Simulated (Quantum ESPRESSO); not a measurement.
# Band extrema and thermoelectric coefficients of InP (6H polytype, cell built by hand), part 2 of 7

Wanted: the gap, valleys, effective masses and constant-relaxation-time transport of InP (6H polytype, cell built by hand).

Quantum ESPRESSO 7.5; DFT PBEsol, scalar-relativistic, plane waves, GBRV ultrasoft pseudopotentials.

So far, gap on the ground-state mesh (eV): step 2 (a first look on a coarse mesh) 0.591.

### Step 3. Relaxing the structure

Band edges move by tens of meV for each per cent of volume, so cell and ions are relaxed before anything is read from the bands.

Input file relax.in:

```
&control
   calculation = 'vc-relax'
   prefix = 'x'
   outdir = './tmp'
   pseudo_dir = './pseudo'
   tprnfor = .true.
   tstress = .true.
   forc_conv_thr = 2.0d-05
   etot_conv_thr = 1.0d-07
   nstep = 40
/
&system
   ibrav = 0
   nat = 12
   ntyp = 2
   ecutwfc = 40.0
   ecutrho = 240.0
   occupations = 'fixed'
   nbnd = 56
/
&electrons
   conv_thr = 1.0d-11
   mixing_beta = 0.7
   electron_maxstep = 100
/
&ions
/
&cell
   press_conv_thr = 0.1
/
ATOMIC_SPECIES
 In    114.8180  In.upf
 P      30.9738  P.upf
CELL_PARAMETERS angstrom
     4.150000000    0.000000000    0.000000000
    -2.075000000    3.594005000    0.000000000
     0.000000000    0.000000000   20.330765000
ATOMIC_POSITIONS crystal
 In     0.000000000   0.000000000   0.000000000
 In     0.333333000   0.666667000   0.166667000
 In     0.666667000   0.333333000   0.333333000
 In     0.000000000   0.000000000   0.500000000
 In     0.666667000   0.333333000   0.666667000
 In     0.333333000   0.666667000   0.833333000
 P      0.000000000   0.000000000   0.125000000
 P      0.333333000   0.666667000   0.291667000
 P      0.666667000   0.333333000   0.458333000
 P      0.000000000   0.000000000   0.625000000
 P      0.666667000   0.333333000   0.791667000
 P      0.333333000   0.666667000   0.958333000
K_POINTS automatic
 9 9 2 0 0 0
```

The run is started by

```console
> OMP_NUM_THREADS=1 mpirun -n 4 pw.x -nk 4 -in relax.in > relax.out
```

The program printed:

```text
[banner, memory and clock lines left out]
Program PWSCF v.7.5

     Message from routine setup:
     using ibrav=0 with symmetry is DISCOURAGED, use correct ibrav instead

     G-vector sticks info

     bravais-lattice index     =            0
     lattice parameter (alat)  =       7.8424  a.u.
     unit-cell volume          =    2046.3367 (a.u.)^3
     number of atoms/cell      =           12
     number of atomic types    =            2
     number of electrons       =       108.00
     number of Kohn-Sham states=           56
     kinetic-energy cutoff     =      40.0000  Ry
     charge density cutoff     =     240.0000  Ry
     scf convergence threshold =      1.0E-11
     mixing beta               =       0.7000
     number of iterations used =            8  plain     mixing
     energy convergence thresh.=      1.0E-07
     force convergence thresh. =      2.0E-05
     press convergence thresh. =      1.0E-01
     Exchange-correlation= SLA  PW   PSX  PSC
                           (   1   4  10   8   0   0   0)
     nstep                     =           40

     celldm(1)=   7.842363  celldm(2)=   0.000000  celldm(3)=   0.000000
     celldm(4)=   0.000000  celldm(5)=   0.000000  celldm(6)=   0.000000

     crystal axes: (cart. coord. in units of alat)
               a(1) = (   1.000000   0.000000   0.000000 )
               a(2) = (  -0.500000   0.866025   0.000000 )
               a(3) = (   0.000000   0.000000   4.898980 )

     reciprocal axes: (cart. coord. in units 2 pi/alat)
               b(1) = (  1.000000  0.577350 -0.000000 )
               b(2) = (  0.000000  1.154701  0.000000 )
               b(3) = (  0.000000 -0.000000  0.204124 )

     PseudoPot. # 1 for In read from file:
     ./pseudo/In.upf
     Pseudo is Ultrasoft + core correction, Zval = 13.0
     Using radial grid of  889 points,  6 beta functions with:
                l(1) =   0
                l(2) =   0
                l(3) =   1
                l(4) =   1
                l(5) =   2
                l(6) =   2
     Q(r) pseudized with  6 coefficients,  rinner =    1.400   1.400   1.400
                                                       1.400   1.400

     PseudoPot. # 2 for P  read from file:
     ./pseudo/P.upf
     Pseudo is Ultrasoft + core correction, Zval =  5.0
     Using radial grid of  903 points,  6 beta functions with:
                l(1) =   0
                l(2) =   0
                l(3) =   1
                l(4) =   1
                l(5) =   2
                l(6) =   2
     Q(r) pseudized with  8 coefficients,  rinner =    1.300   1.300   1.300
                                                       1.300   1.300

     atomic species   valence    mass     pseudopotential
     In               13.00   114.81800     In( 1.00)
     P                 5.00    30.97380     P ( 1.00)

     12 Sym. Ops. (no inversion) found ( 6 have fractional translation)

   Cartesian axes

     site n.     atom                  positions (alat units)
         1        In     tau(   1) = (   0.0000000   0.0000000   0.0000000  )
         2        In     tau(   2) = (  -0.0000005   0.5773505   0.8164982  )
         3        In     tau(   3) = (   0.5000005   0.2886748   1.6329915  )
         4        In     tau(   4) = (   0.0000000   0.0000000   2.4494898  )
         5        In     tau(   5) = (   0.5000005   0.2886748   3.2659880  )
         6        In     tau(   6) = (  -0.0000005   0.5773505   4.0824813  )
         7        P      tau(   7) = (   0.0000000   0.0000000   0.6123724  )
         8        P      tau(   8) = (  -0.0000005   0.5773505   1.4288707  )
         9        P      tau(   9) = (   0.5000005   0.2886748   2.2453640  )
        10        P      tau(  10) = (   0.0000000   0.0000000   3.0618622  )
        11        P      tau(  11) = (   0.5000005   0.2886748   3.8783604  )
        12        P      tau(  12) = (  -0.0000005   0.5773505   4.6948537  )

     number of k points=    24
                       cart. coord. in units 2pi/alat
        k(    1) = (   0.0000000   0.0000000   0.0000000), wk =   0.0123457
        k(    2) = (   0.0000000   0.0000000  -0.1020621), wk =   0.0123457
        k(    3) = (   0.0000000   0.1283001   0.0000000), wk =   0.0740741
        k(    4) = (   0.0000000   0.1283001  -0.1020621), wk =   0.0740741
        k(    5) = (   0.0000000   0.2566002   0.0000000), wk =   0.0740741
        k(    6) = (   0.0000000   0.2566002  -0.1020621), wk =   0.0740741
        k(    7) = (   0.0000000   0.3849002   0.0000000), wk =   0.0740741
        k(    8) = (   0.0000000   0.3849002  -0.1020621), wk =   0.0740741
        k(    9) = (   0.0000000   0.5132003   0.0000000), wk =   0.0740741
        k(   10) = (   0.0000000   0.5132003  -0.1020621), wk =   0.0740741
        k(   11) = (   0.1111111   0.1924501   0.0000000), wk =   0.0740741
        k(   12) = (   0.1111111   0.1924501  -0.1020621), wk =   0.0740741
        k(   13) = (   0.1111111   0.3207502   0.0000000), wk =   0.1481481
        k(   14) = (   0.1111111   0.3207502  -0.1020621), wk =   0.1481481
        k(   15) = (   0.1111111   0.4490503   0.0000000), wk =   0.1481481
        k(   16) = (   0.1111111   0.4490503  -0.1020621), wk =   0.1481481
[...]
Dense  grid:   128727 G-vectors     FFT dimensions: (  40,  40, 192)

     Smooth grid:    69791 G-vectors     FFT dimensions: (  32,  32, 160)

     Initial potential from superposition of free atoms

     starting charge      98.9991, renormalised to     108.0000
     Starting wfcs are   78 randomized atomic wfcs

     per-process dynamical memory:   148.7 Mb

     Self-consistent Calculation

     iteration #  1     ecut=    40.00 Ry     beta= 0.70
     Davidson diagonalization with overlap
     ethr =  1.00E-02,  avg # of iterations =  3.0

     total energy              =    -884.77919044 Ry
     estimated scf accuracy    <      14.89631612 Ry

     iteration #  2     ecut=    40.00 Ry     beta= 0.70
     Davidson diagonalization with overlap
     ethr =  1.00E-02,  avg # of iterations =  2.4

     total energy              =    -890.72309840 Ry
     estimated scf accuracy    <       7.77280403 Ry

     iteration #  3     ecut=    40.00 Ry     beta= 0.70
     Davidson diagonalization with overlap
     ethr =  7.20E-03,  avg # of iterations =  2.0

     total energy              =    -892.11043451 Ry
     estimated scf accuracy    <       0.10032004 Ry

     iteration #  4     ecut=    40.00 Ry     beta= 0.70
     Davidson diagonalization with overlap
     ethr =  9.29E-05,  avg # of iterations =  4.0

     total energy              =    -892.15770788 Ry
[...]
2        In     tau(   2) = (  -0.0000005   0.5759476   0.8165985  )
         3        In     tau(   3) = (   0.4987855   0.2879734   1.6315458  )
         4        In     tau(   4) = (  -0.0000000   0.0000000   2.4476705  )
         5        In     tau(   5) = (   0.4987855   0.2879734   3.2643310  )
         6        In     tau(   6) = (  -0.0000005   0.5759476   4.0792784  )
         7        P      tau(   7) = (   0.0000000   0.0000000   0.6129311  )
         8        P      tau(   8) = (  -0.0000005   0.5759476   1.4276354  )
         9        P      tau(   9) = (   0.4987855   0.2879734   2.2426158  )
        10        P      tau(  10) = (  -0.0000000  -0.0000000   3.0606636  )
        11        P      tau(  11) = (   0.4987855   0.2879734   3.8753679  )
        12        P      tau(  12) = (  -0.0000005   0.5759476   4.6903484  )

     number of k points=    24
                       cart. coord. in units 2pi/alat
[...]
k(   17) = (   0.1113818   0.5787567   0.0000000), wk =   0.0740741
        k(   18) = (   0.1113818   0.5787567  -0.1021353), wk =   0.0740741
        k(   19) = (   0.2227635   0.3858378   0.0000000), wk =   0.0740741
        k(   20) = (   0.2227635   0.3858378  -0.1021353), wk =   0.0740741
        k(   21) = (   0.2227635   0.5144504   0.0000000), wk =   0.1481481
        k(   22) = (   0.2227635   0.5144504  -0.1021353), wk =   0.1481481
        k(   23) = (   0.3341453   0.5787567   0.0000000), wk =   0.0246914
        k(   24) = (   0.3341453   0.5787567  -0.1021353), wk =   0.0246914

     Dense  grid:   127851 G-vectors     FFT dimensions: (  40,  40, 192)

     Smooth grid:    69587 G-vectors     FFT dimensions: (  32,  32, 160)

     Initial potential from superposition of free atoms

     starting charge      98.9991, renormalised to     108.0000
     Starting wfcs are   78 randomized atomic wfcs

     per-process dynamical memory:   163.4 Mb

     Self-consistent Calculation

[...]
c_bands:  1 eigenvalues not converged
     c_bands:  1 eigenvalues not converged
     c_bands:  1 eigenvalues not converged
[...]
total energy              =    -892.16006482 Ry
[...]
iteration # 11     ecut=    40.00 Ry     beta= 0.70
     Davidson diagonalization with overlap
     ethr =  2.21E-10,  avg # of iterations =  3.5

     total energy              =    -892.16006488 Ry
     estimated scf accuracy    <       0.00000007 Ry

     iteration # 12     ecut=    40.00 Ry     beta= 0.70
     Davidson diagonalization with overlap
     ethr =  6.20E-11,  avg # of iterations =  2.3

     total energy              =    -892.16006489 Ry
     estimated scf accuracy    <          2.4E-09 Ry

     iteration # 13     ecut=    40.00 Ry     beta= 0.70
     Davidson diagonalization with overlap
     ethr =  2.20E-12,  avg # of iterations =  5.9

     total energy              =    -892.16006490 Ry
     estimated scf accuracy    <          1.2E-09 Ry

     iteration # 14     ecut=    40.00 Ry     beta= 0.70
     Davidson diagonalization with overlap
     ethr =  1.14E-12,  avg # of iterations =  2.0

     total energy              =    -892.16006490 Ry
     estimated scf accuracy    <          7.5E-11 Ry

     iteration # 15     ecut=    40.00 Ry     beta= 0.70
     Davidson diagonalization with overlap
     ethr =  1.00E-13,  avg # of iterations =  5.2

     total energy              =    -892.16006490 Ry
     estimated scf accuracy    <          2.1E-12 Ry

     iteration # 16     ecut=    40.00 Ry     beta= 0.70
     Davidson diagonalization with overlap
     ethr =  1.00E-13,  avg # of iterations =  1.0

     total energy              =    -892.16006490 Ry
     estimated scf accuracy    <          1.2E-12 Ry

     iteration # 17     ecut=    40.00 Ry     beta= 0.70
     Davidson diagonalization with overlap
     ethr =  1.00E-13,  avg # of iterations =  1.0

     total energy              =    -892.16006490 Ry
     estimated scf accuracy    <          2.8E-13 Ry

     iteration # 18     ecut=    40.00 Ry     beta= 0.70
     Davidson diagonalization with overlap
     ethr =  1.00E-13,  avg # of iterations =  1.0

     End of self-consistent calculation

[...]
k =-0.0000 0.0000-0.1021 (  8670 PWs)   bands (ev):

[...]
k = 0.0000 0.5145 0.0000 (  8698 PWs)   bands (ev):

[...]
k = 0.0000 0.5145-0.1021 (  8698 PWs)   bands (ev):

[...]
k = 0.1114 0.1929 0.0000 (  8678 PWs)   bands (ev):

[...]
k = 0.1114 0.1929-0.1021 (  8654 PWs)   bands (ev):

[...]
k = 0.1114 0.3215 0.0000 (  8690 PWs)   bands (ev):

[...]
k = 0.1114 0.3215-0.1021 (  8672 PWs)   bands (ev):

[...]
k = 0.1114 0.4501 0.0000 (  8691 PWs)   bands (ev):

[...]
k = 0.1114 0.4501-0.1021 (  8694 PWs)   bands (ev):

[...]
k = 0.1114 0.5788 0.0000 (  8696 PWs)   bands (ev):

[...]
k = 0.1114 0.5788-0.1021 (  8722 PWs)   bands (ev):

[...]
k = 0.2228 0.3858 0.0000 (  8694 PWs)   bands (ev):

[...]
k = 0.2228 0.3858-0.1021 (  8692 PWs)   bands (ev):

[...]
k = 0.2228 0.5145 0.0000 (  8721 PWs)   bands (ev):

[...]
k = 0.2228 0.5145-0.1021 (  8728 PWs)   bands (ev):

[...]
k = 0.3341 0.5788 0.0000 (  8742 PWs)   bands (ev):

[...]
4.6319   4.6319   4.7886   5.2062   5.2634   5.2634   9.4026   9.4175

          k = 0.3341 0.5788-0.1021 (  8736 PWs)   bands (ev):

    -7.4078  -7.4078  -7.4060  -7.4060  -7.3985  -7.3985  -7.2100  -7.2100
    -7.2032  -7.2032  -7.1898  -7.1898  -7.1807  -7.1807  -7.1745  -7.1745
    -7.1724  -7.1724  -7.1214  -7.1214  -7.1183  -7.1183  -7.1088  -7.1088
    -7.1022  -7.1022  -7.0890  -7.0890  -7.0874  -7.0874  -2.4001  -2.4001
    -2.3800  -2.3800  -2.3725  -2.3725   1.2484   1.2484   1.3417   1.3417
     1.4621   1.4621   3.2743   3.2743   3.5750   3.5750   3.9242   3.9242
     4.7661   4.7661   5.0113   5.0113   5.1782   5.1782   9.7478   9.7496

     highest occupied, lowest unoccupied level (ev):     6.9232    7.5431

!    total energy              =    -892.16006490 Ry
     estimated scf accuracy    <          1.1E-14 Ry

     The total energy is the sum of the following terms:
     one-electron contribution =    -334.12451614 Ry
     hartree contribution      =     240.10725820 Ry
     xc contribution           =    -259.73547168 Ry
     ewald contribution        =    -538.40733528 Ry

     convergence has been achieved in  18 iterations

     Forces acting on atoms (cartesian axes, Ry/au):

[...]
atom    5 type  1   force =     0.00000000    0.00000000    0.00000290
     atom    6 type  1   force =    -0.00000000   -0.00000000    0.00001435
     atom    7 type  2   force =    -0.00000000   -0.00000000   -0.00001390
     atom    8 type  2   force =    -0.00000000   -0.00000000   -0.00000940
     atom    9 type  2   force =     0.00000000    0.00000000    0.00000341
     atom   10 type  2   force =    -0.00000000   -0.00000000   -0.00001390
     atom   11 type  2   force =    -0.00000000   -0.00000000   -0.00000940
     atom   12 type  2   force =     0.00000000   -0.00000000    0.00000341

     Total force =     0.000032     Total SCF correction =     0.000000

     Computing stress (Cartesian axis) and pressure

          total   stress  (Ry/bohr**3)                   (kbar)     P=        0.13
   0.00000093   0.00000000  -0.00000000            0.14        0.00       -0.00
   0.00000000   0.00000093  -0.00000000            0.00        0.14       -0.00
   0.00000000   0.00000000   0.00000086            0.00        0.00        0.13

     XML data file, charge density, pseudopotentials, collected wavefunctions
```

Elapsed: 20 min, on 4 MPI ranks of Arm Neoverse V1, shared host; peak memory 0.32 GiB.

The steps of the relaxation:

```tsv
step	energy less that of the first step (eV)	largest force (eV/Å)	volume (Å³)
1	0.0000	0.0582	303.24
2	-0.0013	0.0386	302.67
3	-0.0024	0.0194	301.83
4	-0.0025	0.0137	301.50
5	-0.0025	0.0104	301.47
6	-0.0025	0.0071	301.47
7	-0.0025	0.0026	301.49
8	-0.0026	0.0010	301.53
9	-0.0026	0.0007	301.54
10	-0.0026	0.0007	301.55
11	-0.0026	0.0006	301.55
12	-0.0026	0.0005	301.55
13	0.0039	0.0004	301.55
```

```tsv
conventional cell, symmetrised	before	after	change
a (Å)	4.150	4.140	-0.2 %
b (Å)	4.150	4.140	-0.2 %
c (Å)	20.331	20.316	-0.1 %
volume (Å³/atom)	25.27	25.13	-0.6 %
```

This step gave:

```
free energy                  : -12138.4561 eV
energy per atom              : -1011.5380 eV
volume per atom              : 25.13 Å³
pressure                     : 0.01367 GPa
gap on the ground-state mesh : 0.6199 eV
```

The cell shrank by 0.6 % in volume.

(Continued in part 3 of 7.)

[Launcher and loader lines and one remark on files are left out of these logs.]

[Logs are printed without paths, hosts, clocks, repeated set-up lines and the standing remarks that a program may print on its own settings, such as how far it seeks lower states.]

[Hosts, paths, dates, database ids (printed as entryN), source tags and the programs' standing remarks are cut or masked in the printed files.]
